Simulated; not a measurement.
**A faulty run on random alloy of the zinc-blende GaP-GaAs line, x = 0.875 (64 atoms)**

Program: an electronic-structure code. The cell: 32 Ga, 28 As and 4 P.

The input, input.yaml:

```yaml
crystal:
  lattice:
    - [11.44, 0.0, 0.0]
    - [0.0, 11.44, 0.0]
    - [0.0, 0.0, 11.44]
  atoms:
    - { symbol: Ga, position: [0.00284, 0.99893, 0.99908] }
    - { symbol: As, position: [0.12312, 0.12651, 0.12098] }
    - { symbol: Ga, position: [0.00305, 0.24867, 0.25056] }
    - { symbol: P, position: [0.12456, 0.37756, 0.3714] }
    - { symbol: Ga, position: [0.24944, 0.99933, 0.25198] }
    - { symbol: P, position: [0.37308, 0.1247, 0.37347] }
    - { symbol: Ga, position: [0.25007, 0.25102, 0.99808] }
    - { symbol: As, position: [0.377, 0.37658, 0.12588] }
    - { symbol: Ga, position: [0.00157, 0.9988, 0.49979] }
    - { symbol: As, position: [0.12336, 0.12453, 0.62593] }
    - { symbol: Ga, position: [0.99879, 0.24931, 0.7488] }
    - { symbol: As, position: [0.12352, 0.37383, 0.87498] }
    - { symbol: Ga, position: [0.24805, 0.00041, 0.7529] }
    - { symbol: As, position: [0.3763, 0.12466, 0.87345] }
    - { symbol: Ga, position: [0.24869, 0.25296, 0.50009] }
    - { symbol: As, position: [0.37389, 0.37533, 0.62867] }
    - { symbol: Ga, position: [0.00021, 0.50108, 0.00052] }
    - { symbol: As, position: [0.12438, 0.623, 0.12439] }
    [... 40 atom lines left out ...]
    - { symbol: Ga, position: [0.50008, 0.7496, 0.75233] }
    - { symbol: As, position: [0.6245, 0.87619, 0.87444] }
    - { symbol: Ga, position: [0.74778, 0.50055, 0.75088] }
    - { symbol: As, position: [0.87726, 0.62481, 0.87392] }
    - { symbol: Ga, position: [0.75098, 0.75042, 0.50049] }
    - { symbol: As, position: [0.87487, 0.87703, 0.62565] }
kpoints:
  mp_grid: { grid: [1, 1, 1] }
hamiltonian:
  xc: pbe
scf:
  occupations: { method: fixed }
  conv_thr: 400
  max_iter: 50
output:
  forces: true
```

Run with:

```console
dft run input.yaml --threads 4 --pin off --max-ram 8192MiB --backend cpu --events-out ev --progress --plain --runs-dir out
```

What it wrote:

```text
Error: YAML parse error: error: line 77 column 3: unknown field `conv_thr`, expected one of max_iter, algorithm, n_extra_bands, self_checks, convergence, lower_state_search, omitted_lower_state_checks, lower_solution_reach, mixing, occupations, eigensolver, initial_density, exx
  --> <input>:77:3
   |
75 | scf:
76 |   occupations: { method: fixed }
77 |   conv_thr: 400
   |   ^ unknown field `conv_thr`, expected one of max_iter, algorithm, n_extra_bands, self_checks, convergence, lower_state_search, omitted_lower_state_checks, lower_solution_reach, mixing, occupations, eigensolver, initial_density, exx
78 |   max_iter: 50
79 | output:
   |
```

Run time: 0.01 s. Hardware: 4 threads of AMD EPYC 9B45 (Zen 5), shared host; peak memory 0.029 GiB.

**Question.** What is wrong with this input, and how is it mended?

A keyword of another program: scf.conv_thr = 400.

The fix is to take the foreign keyword out.

The program refused it before any cycle.

[Logs are printed without paths, hosts, clocks, repeated set-up lines and the standing remarks that a program may print on its own settings, such as how far it seeks lower states.]

[Hosts, paths, dates, database ids (printed as entryN), source tags and the programs' standing remarks are cut or masked in the printed files.]
